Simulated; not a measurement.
# Simulated STM of Ni monolayer on Fe(100), started ferromagnetic, part 3 of 5

Wanted: filled- and empty-state images of Ni monolayer on Fe(100), started ferromagnetic.

Plane-wave DFT, PBE, built-in PAW (the session's first sound run).

So far, work function, upper face (eV): step 2 (relaxation) 4.44.

## 3. Images and spectra (continued)

Level of this step: plane-wave DFT, PBE, built-in PAW; Tersoff-Hamann images.

Spin density in the ca plane at fractional y = 0.000, with atoms of Fe and Ni within 0.2 Å of it.

Ten even steps from '0' (0.0 e/Å³) to '9' (5.2 e/Å³), each cell a mean:
```
00000001551000016410000121000000000000000000
00000000000000001000000000000000000000000000
00000000000000000000000000000000000000000000
00001100000011000000110000000000000000000000
00016710000155100002651000000000000000000000
00028920000287200003971000000000000000000000
00013310000022000001320000000000000000000000
00000000000000000000000000000000000000000000
00000000000000000000000000000000000000000000
00000000220000002200000010000000000000000000
00000002882000039610000351000000000000000000
```
Columns run along c (16.0 Å, from fractional 0.28 to 0.95 of the cell), rows up along a (4.1 Å). Atoms in or near the plane, at fractional coordinates: Fe at (0.35, 0.50), Fe at (0.41, 0.00), Fe at (0.47, 0.50), Fe at (0.53, 0.00), Fe at (0.59, 0.50), Ni at (0.64, 0.00).

Band density in the ca plane at fractional y = 0.000, with atoms of Fe and Ni within 0.2 Å of it.

Ten steps, logarithmic in the rise over the least value, from '0' (0.00 Å⁻³) to '9' (0.20 Å⁻³), each cell a mean:
```
01111126885111269851003786421000000000000000
01111234553111246531101333221000000000000000
11223332211122222221211111111000000000000000
11246642101365311113442111110000000000000000
12369962101588510125773111100000000000000000
12369962101598510025874111100000000000000000
12358852101477410114663111110000000000000000
11234432111243211112321111110000000000000000
11122233332111234421111222211000000000000000
01111125775111257742002564321000000000000000
01111116995111269841004897431000000000000000
```
Columns run along c (16.0 Å, from fractional 0.28 to 0.95 of the cell), rows up along a (4.1 Å). Atoms in or near the plane, at fractional coordinates: Fe at (0.35, 0.50), Fe at (0.41, 0.00), Fe at (0.47, 0.50), Fe at (0.53, 0.00), Fe at (0.59, 0.50), Ni at (0.64, 0.00).

Band density in the ca plane at fractional y = 0.000, with atoms of Fe and Ni within 0.2 Å of it.

Ten steps, logarithmic in the rise over the least value, from '0' (0.0 Å⁻³) to '9' (1.4 Å⁻³), each cell a mean:
```
00011125885111268851004786421000000000000000
00011123553111245531001343210000000000000000
00112222221222222221111111110000000000000000
00135531111455421113442111100000000000000000
00147741001588521125763100000000000000000000
00147841001599511125873100000000000000000000
00136631002577521124553101000000000000000000
00123321111233211112221111100000000000000000
00111123332111134421100222110000000000000000
00011125664111257741002564311000000000000000
00011125995101269841015998421000000000000000
```
Columns run along c (16.0 Å, from fractional 0.28 to 0.95 of the cell), rows up along a (4.1 Å). Atoms in or near the plane, at fractional coordinates: Fe at (0.35, 0.50), Fe at (0.41, 0.00), Fe at (0.47, 0.50), Fe at (0.53, 0.00), Fe at (0.59, 0.50), Ni at (0.64, 0.00).

By hand: a state at energy E under a flat barrier decays with κ = 0.512 √(barrier in eV) Å⁻¹. For the window at +0.1 V the mean barrier is 4.42 − (+0.05) = 4.37 eV, so κ = 1.07 Å⁻¹ for states at the zone centre; the fit gives 1.10 Å⁻¹. It is larger, as for states with momentum along the surface, which decay faster.

Over the biases and setpoints the corrugation runs from 0.017 to 0.26 Å.

## 4. Another functional: hamiltonian.xc = "lda"

This step: plane-wave DFT, LDA, built-in PAW; Tersoff-Hamann images, but for the change named below.

The geometry is kept and the functional is LDA; other changes against the main runs: but for the change named below files.

Input file input.yaml:

```yaml
crystal:
  lattice:
    - [4.058792924, 0.0, 0.0]
    - [0.0, 4.058792924, 0.0]
    - [0.0, 0.0, 24.1228181818]
  atoms:
    - { symbol: Fe, position: [0.0, 0.5, 0.3523634733], spin: 2.5 }
    - { symbol: Fe, position: [0.5, 0.0, 0.3523634733], spin: 2.5 }
    - { symbol: Fe, position: [0.0, 0.0, 0.4118507185], spin: 2.5 }
    - { symbol: Fe, position: [0.5, 0.5, 0.4118507185], spin: 2.5 }
    - { symbol: Fe, position: [0.0, 0.5, 0.4716010173], spin: 2.5 }
    - { symbol: Fe, position: [0.5, 0.0, 0.4716010173], spin: 2.5 }
    - { symbol: Fe, position: [0.0, 0.0, 0.5295574355], spin: 2.5 }
    - { symbol: Fe, position: [0.5, 0.5, 0.5295574355], spin: 2.5 }
    - { symbol: Fe, position: [0.0, 0.5, 0.5898430171], spin: 2.5 }
    - { symbol: Fe, position: [0.5, 0.0, 0.5898430171], spin: 2.5 }
    - { symbol: Ni, position: [0.0, 0.0, 0.643182661], spin: 3.0 }
    - { symbol: Ni, position: [0.5, 0.5, 0.643182661], spin: 3.0 }
magnetization:
  spin_polarized: true
kpoints:
  mp_grid: { grid: [16, 16, 1] }
hamiltonian:
  xc: lda
scf:
  occupations: { method: fermi_dirac, width: 0.05 }
  convergence: { dr2_threshold: 1.0e-09 }
  n_extra_bands: 25
efield:
  axis: 3
  dipole_correction: true
  ramp_position: 0.97
  ramp_width: 0.06
output:
  band_densities: [{ e_range: [-0.5, 0] }, { e_range: [0, 0.5] }]
  write_potential: true
  write_density: true
  volumetric_format: npy
```

Started as:

```console
$ dft run input.yaml --threads 4 --pin off --max-ram 12288MiB --backend cpu --events-out ev --progress --plain --runs-dir out
```

Numbers of over 12 decimals in the logs are rounded to 6 here.

What it wrote:

```text
[...]
Crystal: 12 atoms, lattice volume = 397.394 Å³
Basis set: ecut = 420 eV, 7809 PW (Γ)
Bands: 123, of which v1, the nominal top of the filled ones, is band 98 counted from 1 (97 counted from 0)
Symmetry: 16 space group operations
k-points: 45 of 256
[...]
Starting moments: Σ|m| = 31 μB on 12 of 12 sites
[...]
SCF iter   1: F=—  HF=-55736.940351 eV  |F-HF|=—  |Δ(HF+E_count)|=         —  Δρ=5.18e-2 (↑3.62e-2 ↓5.18e-2)  dr2=3.34e1  dr2_m=4.75e0  M=27.228 μB ∫|m|=27.459 μB  β_m=1.00  ethr=3.10e-3  p=-0.000 e·Å  D=-2.49e-7 V/Å  ΔV_dip=0.00 eV  dr2_dipole=9.89e-3  V_vac-E_F(+/−)=7.56/7.56 eV  ⟨swp⟩=8.5  Hψ=55225  notcnv=0  defer=17
[...]
SCF iter  20: F=-55738.780557 eV  HF=-55738.780557 eV  |F-HF|=2.91e-11  |Δ(HF+E_count)|=   1.24e-8  Δρ=3.43e-8 (↑2.32e-8 ↓3.43e-8)  dr2=6.14e-12  dr2_m=1.95e-12  M=27.324 μB ∫|m|=28.041 μB  ethr=1.00e-12  p=-0.052 e·Å  D=-2.35e-2 V/Å  ΔV_dip=0.57 eV  dr2_dipole=1.68e-13  V_vac-E_F(+/−)=4.82/4.25 eV  ⟨swp⟩=2.5  Hψ=28096  notcnv=0
SCF 1 converged in 20 iterations: F = -55738.780557 eV  dr2 = 6.14e-12
[...]
SCF converged after 20 iterations
Magnetization: 27.3237 μB (111.6618 up, 84.3382 down)
Absolute magnetization: 28.0423 μB (∫|ρ↑−ρ↓|, with the PAW one-centre terms)
[...]
Per-site moments (μB) at R_I (Å): [(2.912050, 1.025266), (2.912050, 1.025266), (2.364576, 1.025266), (2.364576, 1.025266), (2.366840, 1.016547), (2.366840, 1.016547), (2.356036, 1.016547), (2.356036, 1.016547), (2.627207, 0.991207), (2.627207, 0.991207), (0.868781, 0.991207), (0.868781, 0.991207)]
Free energy (F): -55738.780557 eV
[...]
Internal energy: -55738.660843 eV  (E = F + TS)
E sigma→0 (E₀):  -55738.720700 eV
Entropy (-TS):   -0.119713 eV (-9.976 meV/atom)
Fermi energy:    3.322514 eV
Dipole field:    D = -0.023516 V/Å  (p = -0.051645 e·Å, saw-weighted, corrected)
Work function:   Φ+ = 4.8170 eV   Φ− = 4.2497 eV
[...]
--- Band table (eV; the first three rows and the last of 90) ---
  k-point 0 ↑: bands = [... 94 lower, 2.2150, 2.2203, 2.2203, 2.2940, 2.3658, 2.4187, 2.4500, 2.4910, ... 21 higher]
  k-point 1 ↑: bands = [... 94 lower, 2.1151, 2.1805, 2.2269, 2.3567, 2.3845, 2.4128, 2.4446, 2.4671, ... 21 higher]
  k-point 2 ↑: bands = [... 94 lower, 2.1118, 2.1393, 2.2455, 2.3309, 2.3976, 2.4137, 2.4243, 2.4761, ... 21 higher]
  k-point 44 ↓: bands = [... 94 lower, 4.2011, 4.2011, 4.4058, 4.4058, 4.5343, 4.5343, 4.5468, 4.5468, ... 21 higher]
--- Band densities, each state counted as filled ---
  window                                       electrons  max residual (eV)  cut levels
  e_range: [-0.5, 0]                 3.679688 + 4.125000             5.6e-6           0
  e_range: [0, 0.5]                  1.406250 + 5.027344             4.5e-6           0
```

The job ended after 11 min (4 threads of Arm Neoverse V1, shared host; peak memory 4.4 GiB; 42 min of CPU time).

This step gave:

| Item | Value |
| --- | --- |
| energy at zero smearing | -55738.7207 eV |
| total moment | 27.32 μB |
| work function, upper face | 4.817 eV |
| work function, lower face | 4.250 eV |
| dipole along the normal | -0.05164 e·Å |
| decay constant at -0.5 V | 1.139 Å⁻¹ |
| decay constant at +0.5 V | 1.213 Å⁻¹ |
| step between the vacuum levels | 0.5673 eV |

Tip height over the top atom over a1 and a2. Constant current at the density 7.686e-04 e/Å^3, sample bias -0.5 V.

Values in Å, 12 rows by 16 columns, each cell a mean:
```
2.57 2.56 2.55 2.52 2.49 2.46 2.44 2.42 2.42 2.43 2.45 2.47 2.50 2.53 2.56 2.57
2.55 2.54 2.53 2.51 2.49 2.47 2.45 2.45 2.45 2.45 2.46 2.48 2.50 2.52 2.54 2.55
2.51 2.51 2.50 2.49 2.49 2.49 2.49 2.49 2.49 2.49 2.49 2.49 2.49 2.50 2.50 2.51
2.47 2.47 2.48 2.48 2.49 2.51 2.52 2.53 2.53 2.52 2.51 2.50 2.49 2.48 2.47 2.47
2.43 2.44 2.45 2.48 2.50 2.53 2.55 2.56 2.56 2.55 2.54 2.51 2.49 2.47 2.45 2.44
2.42 2.43 2.45 2.47 2.51 2.54 2.56 2.57 2.58 2.57 2.55 2.52 2.49 2.46 2.43 2.42
2.42 2.43 2.45 2.47 2.50 2.53 2.56 2.57 2.57 2.56 2.55 2.52 2.49 2.46 2.44 2.42
2.45 2.45 2.46 2.48 2.50 2.52 2.54 2.55 2.55 2.54 2.53 2.51 2.49 2.47 2.45 2.45
2.49 2.49 2.49 2.49 2.49 2.50 2.50 2.51 2.51 2.51 2.50 2.49 2.49 2.49 2.49 2.49
2.53 2.52 2.51 2.50 2.49 2.48 2.47 2.47 2.47 2.47 2.48 2.48 2.49 2.51 2.52 2.53
2.56 2.55 2.54 2.51 2.49 2.47 2.45 2.44 2.43 2.44 2.45 2.48 2.50 2.53 2.55 2.56
2.58 2.57 2.55 2.52 2.49 2.46 2.43 2.42 2.42 2.43 2.45 2.47 2.51 2.54 2.56 2.57
```
Columns: a1 from 0 to 0.967; rows upwards: a2 from 0 to 0.967.

Tip height over the top atom over a1 and a2. Constant current at the density 6.437e-04 e/Å^3, sample bias -0.5 V, tip polarisation 0.4 along the up spin.

Ten even steps from '_' (2.41 Å) to '@' (2.58 Å), each cell a mean:
```
@@@@@@@@%%##**++==--::....__________....::--==++**##%%@@@@@@
@@@@@@%%####**++==--::::....______....::::--==++**####%%@@@@
%%%%%%####****++==----::::..........::::----==++****####%%%%
######******++++====----------::----------====++++******####
******++++++++==================================++++++++****
====================++++++++++++++++++++++==================
------------====++++++******######******++++++====----------
::::::::::--====++++**######%%%%%%######**++++====--::::::::
__......::----==++**####%%%%@@@@@@%%%%####**++==----::......
______....::--==++**##%%%%@@@@@@@@@@%%%%##**++==--::....____
______....::--==++**##%%@@@@@@@@@@@@@@%%##**++==--::....____
______....::--==++**##%%@@@@@@@@@@@@@@%%##**++==--::....____
____....::::--==++**####%%@@@@@@@@@@%%####**++==--::::....__
......::::----==++****####%%%%%%%%%%####****++==----::::....
::----------====++++******##########******++++====----------
==================++++++++**********++++++++================
++++++++++++======================================++++++++++
####******++++++====----------------------====++++++******##
%%%%######**++++====--::::::::::::::::::--====++++**######%%
@@@@%%%%####**++==----::......__......::----==++**####%%%%@@
@@@@@@%%%%##**++==--::....__________....::--==++**##%%%%@@@@
@@@@@@@@%%##**++==--::....__________....::--==++**##%%@@@@@@
```
Columns: a1 from 0 to 0.967; rows upwards: a2 from 0 to 0.967.

Tip height over the top atom over a1 and a2. Constant current at the density 8.468e-04 e/Å^3, sample bias +0.5 V.

Ten even steps from '_' (2.36 Å) to '@' (2.61 Å), each cell a mean:
```
@@@@@@@@%%##**++==--::....__________....::--==++**##%%@@@@@@
@@@@@@%%%%##**++==----::....______....::----==++**##%%%%@@@@
%%%%%%####****++==----::::..........::::----==++****####%%%%
######******++++====----------------------====++++******####
******++++++++==================================++++++++****
==================++++++++++++++++++++++++++================
------------====++++++****##########****++++++====----------
::::::::----====++****####%%%%%%%%%%####****++====----::::::
__......::----==++**####%%%%@@@@@@%%%%####**++==----::......
______....::--==++**##%%%%@@@@@@@@@@%%%%##**++==--::....____
______....::--==++**##%%@@@@@@@@@@@@@@%%##**++==--::....____
______....::--==++**##%%@@@@@@@@@@@@@@%%##**++==--::....____
____....::----==++**##%%%%@@@@@@@@@@%%%%##**++==----::....__
......::::----==++****####%%%%%%%%%%####****++==----::::....
------------====++++******##########******++++====----------
==================++++++++**********++++++++================
++++++++++++++==================================++++++++++++
######****++++++====----------------------====++++++****####
%%%%%%####****++====----::::::::::::::----====++****####%%%%
@@@@%%%%####**++==----::......__......::----==++**####%%%%@@
@@@@@@%%%%##**++==--::....__________....::--==++**##%%%%@@@@
@@@@@@@@%%##**++==--::....__________....::--==++**##%%@@@@@@
```
Columns: a1 from 0 to 0.967; rows upwards: a2 from 0 to 0.967.

Tip height over the top atom over a1 and a2. Constant current at the density 7.205e-04 e/Å^3, sample bias +0.5 V, tip polarisation 0.4 along the up spin.

Values in Å, 12 rows by 16 columns, each cell a mean:
```
2.59 2.58 2.56 2.53 2.49 2.45 2.42 2.40 2.39 2.40 2.43 2.47 2.51 2.54 2.57 2.59
2.56 2.56 2.54 2.51 2.49 2.46 2.44 2.43 2.43 2.43 2.45 2.47 2.50 2.52 2.55 2.56
2.51 2.51 2.50 2.49 2.49 2.48 2.48 2.48 2.48 2.48 2.48 2.48 2.49 2.50 2.51 2.51
2.46 2.46 2.47 2.48 2.49 2.51 2.52 2.53 2.53 2.53 2.52 2.50 2.49 2.47 2.46 2.46
2.41 2.42 2.44 2.47 2.50 2.53 2.56 2.57 2.58 2.57 2.55 2.52 2.49 2.45 2.43 2.41
2.38 2.40 2.43 2.47 2.51 2.55 2.58 2.59 2.60 2.59 2.56 2.53 2.49 2.45 2.41 2.39
2.39 2.40 2.43 2.47 2.51 2.54 2.57 2.59 2.59 2.58 2.56 2.53 2.49 2.45 2.42 2.40
2.43 2.43 2.45 2.47 2.50 2.52 2.55 2.56 2.56 2.56 2.54 2.51 2.49 2.46 2.44 2.43
2.48 2.48 2.48 2.48 2.49 2.50 2.51 2.51 2.51 2.51 2.50 2.49 2.49 2.48 2.48 2.48
2.53 2.53 2.52 2.50 2.49 2.47 2.46 2.46 2.46 2.46 2.47 2.48 2.49 2.51 2.52 2.53
2.58 2.57 2.55 2.52 2.49 2.45 2.43 2.41 2.41 2.42 2.44 2.47 2.50 2.53 2.56 2.57
2.60 2.59 2.56 2.53 2.49 2.45 2.41 2.39 2.38 2.40 2.43 2.47 2.51 2.55 2.58 2.59
```
Columns: a1 from 0 to 0.967; rows upwards: a2 from 0 to 0.967.

Site moment by atom:

```tsv
atom	site moment (μB)
Fe1	2.91
Fe2	2.91
Fe3	2.36
Fe4	2.36
Fe5	2.37
Fe6	2.37
Fe7	2.36
Fe8	2.36
Fe9	2.63
Fe10	2.63
Ni11	0.87
Ni12	0.87
```

The work function comes to 4.82 eV, +0.39 eV from the first level.

(Continued in part 4 of 5.)

[Logs are printed without paths, hosts, clocks, repeated set-up lines and the standing remarks that a program may print on its own settings, such as how far it seeks lower states.]

[Hosts, paths, dates, database ids (printed as entryN), source tags and the programs' standing remarks are cut or masked in the printed files.]
